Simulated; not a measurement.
**Random wurtzite alloy of AlN and GaN (72 atoms) in motion**

Aim: follow random wurtzite alloy of AlN and GaN (72 atoms) for a short time with forces from DFT, then look at structure and electrons in the last frame.

Method: Kohn-Sham DFT, PBE, PAW (set soft_2), plane waves.

### 1. Set-up

The cell holds 72 atoms: 22 Al, 36 N and 14 Ga. Its edges and angles: a = 9.426 Å, b = 9.426 Å, c = 10.122 Å, α = 90.0°, β = 90.0°, γ = 120.0°. It derives from AlN (wurtzite) and GaN, repeated 3×3×2. Wurtzite AlN, 3 x 3 x 2 conventional cells, 14 of 36 Al sites given to Ga at random (x = 0.389), lattice by Vegard's rule (a = 3.142 Å, c = 5.061 Å); not relaxed, displaced by a Gaussian of 0.02 Å.

Coordinates:

```xyz
72
Lattice="9.4257 0.0000 0.0000 -4.7129 8.1629 0.0000 0.0000 0.0000 10.1218" Properties=species:S:1:pos:R:3 pbc="T T T"
Al    0.0066    0.0172    0.0108
N    -0.0149    1.8376    0.6105
Al   -0.0002    1.8135    2.5113
N     9.3876    0.0129    3.1255
Ga    0.0060    0.0131    5.0520
N    -0.0258    1.8322    5.6718
Al   -0.0130    1.8282    7.5632
N     0.0060    0.0386    8.1884
Al    7.8342    2.7459    0.0046
N    -1.6152    4.5081    0.6087
Al   -1.5891    4.5274    2.5152
N     7.8377    2.7311    3.1447
Ga   -1.5753    2.7573    5.0249
N    -1.5752    4.5285    5.6790
Al   -1.5954    4.5068    7.5905
N     7.8426    2.7343    8.1909
Al    6.2565    5.4281   10.0948
N    -3.1384    7.2452    0.5894
Al   -3.1610    7.2594    2.5691
N     6.2633    5.4249    3.1304
Ga    6.2400    5.4193    5.0871
N    -3.1375    7.2542    5.6899
Ga   -3.1155    7.2659    7.5820
N    -3.1428    5.4719    8.1689
Al    3.1735    0.0087    0.0057
N     3.1650    1.8181    0.6007
Al    3.1402    1.8535    2.5119
N    -1.5906    8.1533    3.1557
Al   -1.5587    8.1470    5.0818
N     3.1593    1.7905    5.6484
Al    3.1510    1.8122    7.5815
N     3.1270    0.0002    8.2189
Al    1.6066    2.7149   10.1157
N     1.5701    4.5571    0.6207
Al    1.5816    4.5085    2.5211
N     1.5647    2.7496    3.1671
Ga    1.5899    2.7396    5.0829
N     1.5902    4.5892    5.6641
Al    1.6108    4.5679    7.6105
N     1.5816    2.7404    8.1672
Ga   -0.0345    5.4398   10.1102
N    -0.0010    7.2553    0.6566
Al   -0.0135    7.2336    2.5312
N    -0.0141    5.4407    3.1319
Al   -0.0045    5.4329    5.0635
N    -0.0305    7.2505    5.6832
Ga    0.0066    7.2784    7.5792
N     0.0199    5.4668    8.1903
Ga    6.3030    0.0281    0.0182
N     6.2975    1.8380    0.5745
Ga    6.2978    1.8157    2.5135
N     1.5953    8.1477    3.1560
Ga    6.2772    0.0311    5.0876
N     6.2431    1.8435    5.6939
Al    6.3357    1.8003    7.6271
N     6.2848    0.0287    8.2001
Al    4.7055    2.7185   10.1040
N     4.7031    4.5362    0.6304
Al    4.6951    4.5180    2.5217
N     4.7260    2.7150    3.1242
Ga    4.7007    2.7152    5.0286
N     4.7167    4.5565    5.6761
Al    4.6949    4.5294    7.5798
N     4.7032    2.7064    8.2129
Ga    3.1320    5.4405    0.0161
N     3.1449    7.3153    0.6044
Ga    3.1397    7.2360    2.5246
N     3.1607    5.4336    3.1349
Al    3.1700    5.3948    5.0901
N     3.1674    7.2493    5.6295
Ga    3.1326    7.2622    7.5786
N     3.1233    5.4339    8.1986
```

Limits known from the start: The host structure and its lattice constant were typed by rule, without a check against the phase diagram. The Brillouin zone is sampled at Γ only, in a cell whose shortest periodic width is 8 Å.

### 2. Dynamics at 900 K

A Nosé–Hoover thermostat steers the temperature while disturbing the dynamics little. The time step is 1.0 fs.

Contents of input.yaml:

```yaml
crystal:
  lattice:
    - [9.4257, 0.0, 0.0]
    - [-4.71285, 8.1629, 0.0]
    - [0.0, 0.0, 10.1218]
  atoms:
    - { symbol: Al, position: [0.00176, 0.00211, 0.00107] }
    - { symbol: "N", position: [0.11097, 0.22511, 0.06032] }
    - { symbol: Al, position: [0.11106, 0.22216, 0.24811] }
    - { symbol: "N", position: [0.99675, 0.00158, 0.30879] }
    [... 62 atom lines left out ...]
    - { symbol: Ga, position: [0.77632, 0.88645, 0.24942] }
    - { symbol: "N", position: [0.66815, 0.66564, 0.30972] }
    - { symbol: Al, position: [0.66676, 0.66089, 0.50288] }
    - { symbol: "N", position: [0.78008, 0.88808, 0.55618] }
    - { symbol: Ga, position: [0.77718, 0.88966, 0.74874] }
    - { symbol: "N", position: [0.6642, 0.66568, 0.80999] }
kpoints:
  mp_grid: { grid: [1, 1, 1] }
hamiltonian:
  xc: pbe
scf:
  occupations: { method: gaussian, width: 0.05 }
output:
  forces: true
md:
  timestep: 1.0
  n_steps: 400
  ensemble: nvt_nose_hoover
  temperature: 900
  initial_velocities: maxwell_boltzmann
  seed: 192
```

On the command line:

```console
> dft run input.yaml --threads 4 --pin off --max-ram 8192MiB --backend cpu --events-out ev --progress --plain --runs-dir out
```

Numbers of over 12 decimals in the logs are rounded to 6 here.

What it wrote:

```text
Warning: md: disabling space-group detection — thermal motion breaks the input geometry's symmetry, so no spatial operation reduces the k-mesh or symmetrises the density; time reversal is kept, so that k and −k are solved as one point where they differ and the mesh holds both, and exact exchange and, on two spinor components, a DFT+U term hold to it where the run has them: [...]
Engine: dft, aarch64-unknown-linux-gnu
Pseudopotentials: kind: paw
Pseudopotential: Al, paw, valence charge 3, recommended cutoff 420 eV (normal), Al.paw
Pseudopotential: N, paw, valence charge 5, recommended cutoff 420 eV (normal), N.paw
Pseudopotential: Ga, paw, valence charge 13, recommended cutoff 420 eV (normal), Ga.paw
[... 5 lines on functional and potentials left out ...]
Crystal: 72 atoms, lattice volume = 778.782 Å³
Basis set: ecut = 420 eV, 15249 PW (Γ), exchange–correlation on 128×128×144 points (8 copies of the dense FFT grid, shifted against one another)
Bands: 286, of which v1, the nominal top of the filled ones, is band 214 counted from 1 (213 counted from 0)
Symmetry: 1 space group operations
k-points: 1
[... 7 lines on functional and potentials left out ...]
Initial density: superposition of atomic densities (neutral atoms: chi_scale 0, normalization atom), corrected by the library's trained network
Initial wavefunctions: pseudopotential atomic-orbital guess
Functional: x = pbe(κ = 0.804, μ = 0.219515), c = pbe(β = 0.066725)
SCF iter   1: F=—  HF=-78678.229116 eV  |F-HF|=—  |Δ(HF+E_count)|=         —  Δρ=4.64e-3  dr2=1.82e-1  ethr=1.77e-3  ⟨swp⟩=6.0  Hψ=1234  notcnv=0  defer=9
preconditioner: auto → Resta (q_TF=auto, 2.469 Å⁻¹)  ε∞=4.3  [insulator: Δε(μ)=3.182 eV  Ē_g=15.250 eV  σ=0.050 eV  W_gap=1.00  n_scr=210 (ndim 8)  ℏωp=27.5 eV  f_vac=0.000  D(μ)=0.00/eV (n_scr^D=0)  ε∞_Penn≈4.3]
SCF iter   2: F=—  HF=-78678.186455 eV  |F-HF|=—  |Δ(HF+E_count)|=   4.27e-2  Δρ=1.89e-3  dr2=2.07e-2  ethr=4.25e-5  ⟨swp⟩=2.0  Hψ=541  notcnv=0  defer=50
SCF iter   3: F=—  HF=-78678.186588 eV  |F-HF|=—  |Δ(HF+E_count)|=   1.34e-4  Δρ=8.79e-4  dr2=5.56e-3  ethr=4.84e-6  ⟨swp⟩=1.0  Hψ=221  notcnv=0  defer=50
SCF iter   4: F=—  HF=-78678.187283 eV  |F-HF|=—  |Δ(HF+E_count)|=   6.94e-4  Δρ=2.09e-4  dr2=2.85e-4  ethr=1.30e-6  ⟨swp⟩=3.0  Hψ=435  notcnv=0  defer=50
SCF iter   5: F=—  HF=-78678.187203 eV  |F-HF|=—  |Δ(HF+E_count)|=   7.96e-5  Δρ=9.47e-5  dr2=5.17e-5  ethr=6.65e-8  ⟨swp⟩=2.0  Hψ=434  notcnv=0  defer=50
SCF iter   6: F=—  HF=-78678.185489 eV  |F-HF|=—  |Δ(HF+E_count)|=   1.71e-3  Δρ=2.90e-5  dr2=6.50e-6  ethr=1.21e-8  ⟨swp⟩=2.0  Hψ=500  notcnv=0  defer=65
SCF iter   7: F=—  HF=-78678.185491 eV  |F-HF|=—  |Δ(HF+E_count)|=   2.05e-6  Δρ=1.04e-5  dr2=7.59e-7  ethr=1.52e-9  ⟨swp⟩=2.0  Hψ=429  notcnv=0  defer=65
SCF iter   8: F=-78678.185491 eV  HF=-78678.185491 eV  |F-HF|=1.50e-8  |Δ(HF+E_count)|=   2.55e-7  Δρ=2.31e-6  dr2=4.61e-8  ethr=1.68e-11  ⟨swp⟩=2.0  Hψ=937  notcnv=0
SCF 1 converged in 8 iterations: F = -78678.185491 eV  dr2 = 4.61e-8
  greatest PAW one-centre occupation: 0.996 electrons in one spin orbital (limit 2), on the Ga atom at site 22 (counted from 0), in its partial waves of l = 2
md step     0: t =     0.00 fs  T =   900.0 K  F+E_penalty+E_count = -78678.18549114 eV  E_kin = 8.259714 eV  conserved = -78669.92577721 eV  (8 SCF iters)
[... from here on, the SCF cycles and remarks between the steps are left out ...]
md step     1: t =     1.00 fs  T =   899.6 K  F+E_penalty+E_count = -78678.18166060 eV  E_kin = 8.255794 eV  conserved = -78669.92586685 eV  (8 SCF iters)
md step     2: t =     2.00 fs  T =   883.6 K  F+E_penalty+E_count = -78678.03439333 eV  E_kin = 8.109020 eV  conserved = -78669.92537794 eV  (8 SCF iters)
md step     3: t =     3.00 fs  T =   852.9 K  F+E_penalty+E_count = -78677.75143457 eV  E_kin = 7.827149 eV  conserved = -78669.92432634 eV  (8 SCF iters)
md step     4: t =     4.00 fs  T =   809.3 K  F+E_penalty+E_count = -78677.34947111 eV  E_kin = 7.426861 eV  conserved = -78669.92276832 eV  (8 SCF iters)
md step     5: t =     5.00 fs  T =   755.4 K  F+E_penalty+E_count = -78676.85320594 eV  E_kin = 6.932819 eV  conserved = -78669.92080103 eV  (4 SCF iters)
md step     6: t =     6.00 fs  T =   694.8 K  F+E_penalty+E_count = -78676.29377274 eV  E_kin = 6.376077 eV  conserved = -78669.91856114 eV  (3 SCF iters)
md step     7: t =     7.00 fs  T =   631.1 K  F+E_penalty+E_count = -78675.70653170 eV  E_kin = 5.791867 eV  conserved = -78669.91621912 eV  (3 SCF iters)
md step     8: t =     8.00 fs  T =   568.4 K  F+E_penalty+E_count = -78675.12837141 eV  E_kin = 5.216910 eV  conserved = -78669.91396816 eV  (3 SCF iters)
md step     9: t =     9.00 fs  T =   510.6 K  F+E_penalty+E_count = -78674.59473589 eV  E_kin = 4.686465 eV  conserved = -78669.91199809 eV  (3 SCF iters)
md step    10: t =    10.00 fs  T =   461.1 K  F+E_penalty+E_count = -78674.13669035 eV  E_kin = 4.231436 eV  conserved = -78669.91046617 eV  (7 SCF iters)
md step    11: t =    11.00 fs  T =   422.3 K  F+E_penalty+E_count = -78673.77838649 eV  E_kin = 3.875858 eV  conserved = -78669.90948568 eV  (3 SCF iters)
md step    12: t =    12.00 fs  T =   396.1 K  F+E_penalty+E_count = -78673.53527026 eV  E_kin = 3.635134 eV  conserved = -78669.90911042 eV  (3 SCF iters)
md step    13: t =    13.00 fs  T =   383.0 K  F+E_penalty+E_count = -78673.41325663 eV  E_kin = 3.515229 eV  conserved = -78669.90932567 eV  (3 SCF iters)
md step    14: t =    14.00 fs  T =   382.8 K  F+E_penalty+E_count = -78673.40893413 eV  E_kin = 3.512865 eV  conserved = -78669.91005809 eV  (3 SCF iters)
md step    15: t =    15.00 fs  T =   394.1 K  F+E_penalty+E_count = -78673.51067151 eV  E_kin = 3.616612 eV  conserved = -78669.91119152 eV  (3 SCF iters)
md step    16: t =    16.00 fs  T =   415.0 K  F+E_penalty+E_count = -78673.70036019 eV  E_kin = 3.808597 eV  conserved = -78669.91259206 eV  (3 SCF iters)
md step    17: t =    17.00 fs  T =   443.1 K  F+E_penalty+E_count = -78673.95547305 eV  E_kin = 4.066523 eV  conserved = -78669.91412876 eV  (3 SCF iters)
md step    18: t =    18.00 fs  T =   475.7 K  F+E_penalty+E_count = -78674.25114617 eV  E_kin = 4.365734 eV  conserved = -78669.91568385 eV  (3 SCF iters)
md step    19: t =    19.00 fs  T =   510.1 K  F+E_penalty+E_count = -78674.56208120 eV  E_kin = 4.681093 eV  conserved = -78669.91715788 eV  (2 SCF iters)
md step    20: t =    20.00 fs  T =   543.6 K  F+E_penalty+E_count = -78674.86416644 eV  E_kin = 4.988600 eV  conserved = -78669.91846920 eV  (7 SCF iters)
md step    21: t =    21.00 fs  T =   573.9 K  F+E_penalty+E_count = -78675.13579620 eV  E_kin = 5.266702 eV  conserved = -78669.91955460 eV  (3 SCF iters)
md step    22: t =    22.00 fs  T =   599.0 K  F+E_penalty+E_count = -78675.35891432 eV  E_kin = 5.497341 eV  conserved = -78669.92036803 eV  (3 SCF iters)
md step    23: t =    23.00 fs  T =   617.5 K  F+E_penalty+E_count = -78675.51980268 eV  E_kin = 5.666751 eV  conserved = -78669.92087687 eV  (4 SCF iters)
[...]
md step   393: t =   393.00 fs  T =   913.3 K  F+E_penalty+E_count = -78670.91412152 eV  E_kin = 8.381832 eV  conserved = -78669.90503231 eV  (4 SCF iters)
md step   394: t =   394.00 fs  T =   916.5 K  F+E_penalty+E_count = -78670.92657145 eV  E_kin = 8.411232 eV  conserved = -78669.90462221 eV  (4 SCF iters)
md step   395: t =   395.00 fs  T =   923.5 K  F+E_penalty+E_count = -78670.97445087 eV  E_kin = 8.475722 eV  conserved = -78669.90454413 eV  (3 SCF iters)
md step   396: t =   396.00 fs  T =   934.4 K  F+E_penalty+E_count = -78671.05783094 eV  E_kin = 8.575366 eV  conserved = -78669.90486307 eV  (3 SCF iters)
md step   397: t =   397.00 fs  T =   948.5 K  F+E_penalty+E_count = -78671.17084194 eV  E_kin = 8.704363 eV  conserved = -78669.90554875 eV  (3 SCF iters)
md step   398: t =   398.00 fs  T =   964.5 K  F+E_penalty+E_count = -78671.30213964 eV  E_kin = 8.851507 eV  conserved = -78669.90648051 eV  (3 SCF iters)
md step   399: t =   399.00 fs  T =   980.9 K  F+E_penalty+E_count = -78671.43672766 eV  E_kin = 9.001971 eV  conserved = -78669.90747461 eV  (3 SCF iters)
md step   400: t =   400.00 fs  T =   995.9 K  F+E_penalty+E_count = -78671.55869371 eV  E_kin = 9.139996 eV  conserved = -78669.90833174 eV  (7 SCF iters)
SCF converged after 7 iterations
Free energy (F): -78671.558694 eV
Harris-Foulkes:  -78671.558694 eV  (|F-HF|=2.61e-8)
Internal energy: -78671.558694 eV  (E = F + TS)
E sigma→0 (E₀):  -78671.558694 eV
Fermi energy:    9.828909 eV
--- Per-component energies (eV) ---
  E_band       = 136.047441
  E_kinetic    = 6987.205717
  E_local      = -40353.717428  (includes V_loc(G=0)·N_el)
  E_nonlocal   = 7864.470371
  E_hartree    = 18267.589307
  E_xc         = -4044.360236
  E_vxc        = -4254.300539  (∫ρ·V_xc dr)
  E_paw        = -42783.909295  (= ΣΔE_a)
  E_vpaw       = -6642.795408  (= ΣTr[D̂ρ^β])
  E_aug_tail   = 0.002012  (compensation charges beyond the density's cutoff)
  E_ewald      = -24608.839141
  E_smearing   = -0.000000  (= −TS)
  E_closure    = 0.000000  (closes the sum)
  Σ components = -78671.558694   (vs F -78671.558694, Δ=0.00e0)
--- Forces (eV/Å), atoms counted from 1 ---
  atom   1  Al    -3.34911149     0.65038196    -0.89364747
  atom   2  N      1.38699026     0.35348665     0.61622916
  atom   3  Al    -0.44414390     2.22457658     1.67506266
  atom   4  N     -0.22301863    -1.90633783    -1.02296044
  atom   5  Ga    -0.15367539    -2.25043591     0.08586821
  atom   6  N     -2.26604290     3.36833665    -0.44250343
  atom   7  Al     1.45173904     0.39935753     0.72517402
  atom   8  N     -1.72846341    -2.60827015    -0.58557449
  atom   9  Al    -0.73541666     1.64649013    -0.99690765
  atom  10  N      0.01435927     1.53128596     0.43253189
  atom  11  Al    -0.81016242    -2.40450884    -1.52858135
  atom  12  N      0.55475428    -0.59598047     1.50244970
  atom  13  Ga    -0.25381869    -1.37144963    -0.06764878
  atom  14  N      0.53173920     1.60541945    -0.28744964
[...]
atom  71  Ga    -0.52649669     0.76405438     1.11807525
  atom  72  N      1.29500463     0.34335635    -2.28195843
  max |Σ_I F_I| component: 2.39e-5 eV/Å
--- MD trajectory: 400 steps, t = 0.0 → 400.0 fs ---
  final state: T = 995.9 K   F+E_penalty+E_count = -78671.55869371 eV   E_kin = 9.139996 eV
  conserved energy: peak-to-peak 2.132e-2 eV (2.961e-4 eV/atom) over 400.0 fs
```

Run time: 22 min. Hardware: 4 threads of Arm Neoverse V2, shared host; peak memory 1.1 GiB.

Reading the cycles: dr2 is the Hartree energy of the density residual (eV), the measure of convergence; HF is the Harris–Foulkes estimate of the energy, which meets the free energy F at convergence.

The program notes that it switched symmetry off.

The trajectory, sampled:

```
time (fs)  T (K)  potential (meV/atom)  conserved (meV/atom)
      0.0    900                   0.0                  0.00
     27.0    613                  38.1                  0.08
     53.0    586                  46.6                  0.10
     80.0    554                  58.3                  0.16
    107.0    607                  58.3                  0.16
    133.0    690                  53.5                  0.14
    160.0    705                  58.4                  0.15
    187.0    637                  74.6                  0.20
    213.0    647                  81.6                  0.22
    240.0    753                  76.9                  0.22
    267.0    902                  67.0                  0.18
    293.0    843                  81.6                  0.18
    320.0    841                  90.1                  0.23
    347.0    981                  80.5                  0.19
    373.0    873                 101.0                  0.27
    400.0    996                  92.0                  0.24
```

Mean square displacement from the first frame to the last: Al 0.023 Å², N 0.031 Å², Ga 0.019 Å².

The mean square displacement by time lag:

```
time lag (fs)  Al (Å²)  Ga (Å²)  N (Å²)
          1.0   5.7e-5   2.4e-5  1.4e-4
          9.0  0.00434  0.00188  0.0102
         17.0   0.0135  0.00629  0.0284
         25.0   0.0237   0.0124  0.0411
         34.0   0.0329   0.0203  0.0404
         42.0   0.0379   0.0276  0.0321
         50.0   0.0410   0.0347  0.0280
         59.0   0.0431   0.0422  0.0350
         67.0   0.0437   0.0483  0.0468
         75.0   0.0431   0.0534  0.0547
         83.0   0.0416   0.0573  0.0544
         92.0   0.0398   0.0603  0.0475
        100.0   0.0387   0.0616  0.0424
        108.0   0.0380   0.0618  0.0418
        117.0   0.0368   0.0610  0.0448
        125.0   0.0352   0.0597  0.0475
        133.0   0.0336   0.0577  0.0483
        141.0   0.0327   0.0553  0.0470
        150.0   0.0326   0.0518  0.0442
        158.0   0.0331   0.0482  0.0412
        166.0   0.0339   0.0443  0.0386
        175.0   0.0345   0.0399  0.0373
        183.0   0.0344   0.0364  0.0383
        191.0   0.0335   0.0334  0.0396
        200.0   0.0315   0.0304  0.0389
```

Over the second half of 400 fs the temperature averages 822 K, rising from about 730 to 899 K (means over the first and last quarter of that half). The conserved energy stays within 0.30 meV/atom, peak to peak. From first frame to last N has the largest mean square displacement, 0.031 Å² at the end; the farthest move is 0.39 Å. Over this window the atoms only vibrate about their places. The run spans 0.40 ps, too short for its means to be equilibrium values.

### 3. Distances and neighbours late in the run

The g(r) is a mean over the second half; what follows it is taken at the last frame.

Density 4.42 g/cm³, 10.82 Å³ an atom.

Mean of 14 frames. Pair distribution functions g(r), in bins of 0.2 Å:

```
r (Å)  total   N-N  N-Al  N-Ga  Al-Al  Al-Ga  Ga-Ga
 1.70   0.27  0.00  0.73  0.23   0.00   0.00   0.00
 1.90   3.76  0.00  8.13  6.57   0.00   0.00   0.00
 2.10   0.64  0.00  0.71  2.19   0.00   0.00   0.00
 2.30   0.01  0.00  0.00  0.06   0.00   0.00   0.00
 2.50   0.00  0.00  0.00  0.00   0.00   0.00   0.00
 2.70   0.02  0.05  0.01  0.01   0.01   0.00   0.00
 2.90   0.73  1.55  0.14  0.12   1.45   0.91   0.88
 3.10   3.58  6.24  0.50  0.45   7.42   6.80   7.20
 3.30   1.39  2.58  0.29  0.38   2.05   2.32   3.03
 3.50   0.77  0.14  1.49  1.43   0.02   0.02   0.10
 3.70   1.62  0.01  3.29  3.17   0.00   0.00   0.00
 3.90   0.46  0.00  0.86  1.00   0.00   0.00   0.00
 4.10   0.11  0.15  0.10  0.07   0.14   0.11   0.12
 4.30   0.99  1.04  1.02  0.88   0.92   1.09   0.84
 4.50   1.35  1.23  1.38  1.47   1.27   1.48   1.14
 4.70   0.86  0.24  1.50  1.56   0.17   0.20   0.16
 4.90   0.99  0.22  1.79  1.73   0.17   0.23   0.16
 5.10   0.38  0.56  0.19  0.24   0.50   0.66   0.42
 5.30   1.05  2.10  0.02  0.02   1.89   2.32   1.69
 5.50   1.44  2.55  0.22  0.28   2.60   2.98   2.26
 5.70   0.99  0.81  1.25  1.27   0.55   0.75   0.41
 5.90   1.42  1.54  1.27  1.24   1.65   1.63   1.70
 6.10   0.95  1.27  0.65  0.65   1.19   1.25   1.27
 6.30   1.01  0.91  1.06  1.14   1.00   0.89   1.02
 6.50   1.16  0.18  2.17  2.13   0.18   0.14   0.15
 6.70   0.89  0.12  1.69  1.61   0.07   0.11   0.15
 6.90   0.81  0.87  0.74  0.79   0.81   0.96   0.66
 7.10   0.90  1.04  0.75  0.73   1.05   1.14   0.94
```

Bonds by pair of elements; cutoffs follow the first minimum of g(r), held within bounds set by covalent radii, and pairs that aren't listed don't count as bonded:

```
pair A-B  cutoff (Å)  bonds  mean length (Å)  spread (Å)  shortest (Å)  B about A  A about B
    N-Al        2.43     88             1.90       0.072          1.75       2.44          4
    N-Ga        2.52     56             1.96       0.082          1.78       1.56          4
```

How many atoms have how many bonded neighbours:

```
element  mean   4
     Al     4  22
     Ga     4  14
      N     4  36
```

Bond angles, per cent of each kind in bins of 5°:

```
angle (°)  N-Al-N  Al-N-Ga  N-Ga-N  Al-N-Al  Ga-N-Ga
    90–95     0.0      0.0     0.0      0.0      2.9
   95–100     3.8      3.1     4.8      2.4      8.6
  100–105    18.9     15.3    14.3     15.7     31.4
  105–110    34.8     36.7    36.9     33.7     37.1
  110–115    27.3     33.7    27.4     28.9     14.3
  115–120    10.6      7.1    15.5     14.5      2.9
  120–125     4.5      4.1     1.2      3.6      2.9
  125–130     0.0      0.0     0.0      1.2      0.0
```

Bond angles (no mean is given where the spread exceeds 20°):

```
  angle  count  mean (°)  spread (°)
 N-Al-N    132       109         5.6
Al-N-Ga     98       110           5
 N-Ga-N     84       109         5.1
Al-N-Al     83       110         5.8
Ga-N-Ga     35       106         5.4
```

Rings of the network by King's shortest-path rule, up to 12 atoms, one path for each pair of neighbours; H, halogens, alkali and alkaline-earth atoms are left out, and the last column divides by all other atoms, bonded or not:

```
ring size (atoms)  rings  per network atom
                6    142              1.97
```

For some of the pairs, g(r) has its first main peak near 3.13 Å (N-N), 1.89 Å (N-Al), 1.95 Å (N-Ga), 3.09 Å (Al-Al), 3.14 Å (Al-Ga) and 3.15 Å (Ga-Ga). By these cutoffs all Al atoms have 4, all Ga atoms have 4 and all N atoms have 4 bonded neighbours. The N-Al-N angle averages 109° with a spread of 6°. All rings counted have 6 atoms.

[end of part 1 of 2]

[Logs are printed without paths, hosts, clocks, repeated set-up lines and the standing remarks that a program may print on its own settings, such as how far it seeks lower states.]

[Hosts, paths, dates, database ids (printed as entryN), source tags and the programs' standing remarks are cut or masked in the printed files.]
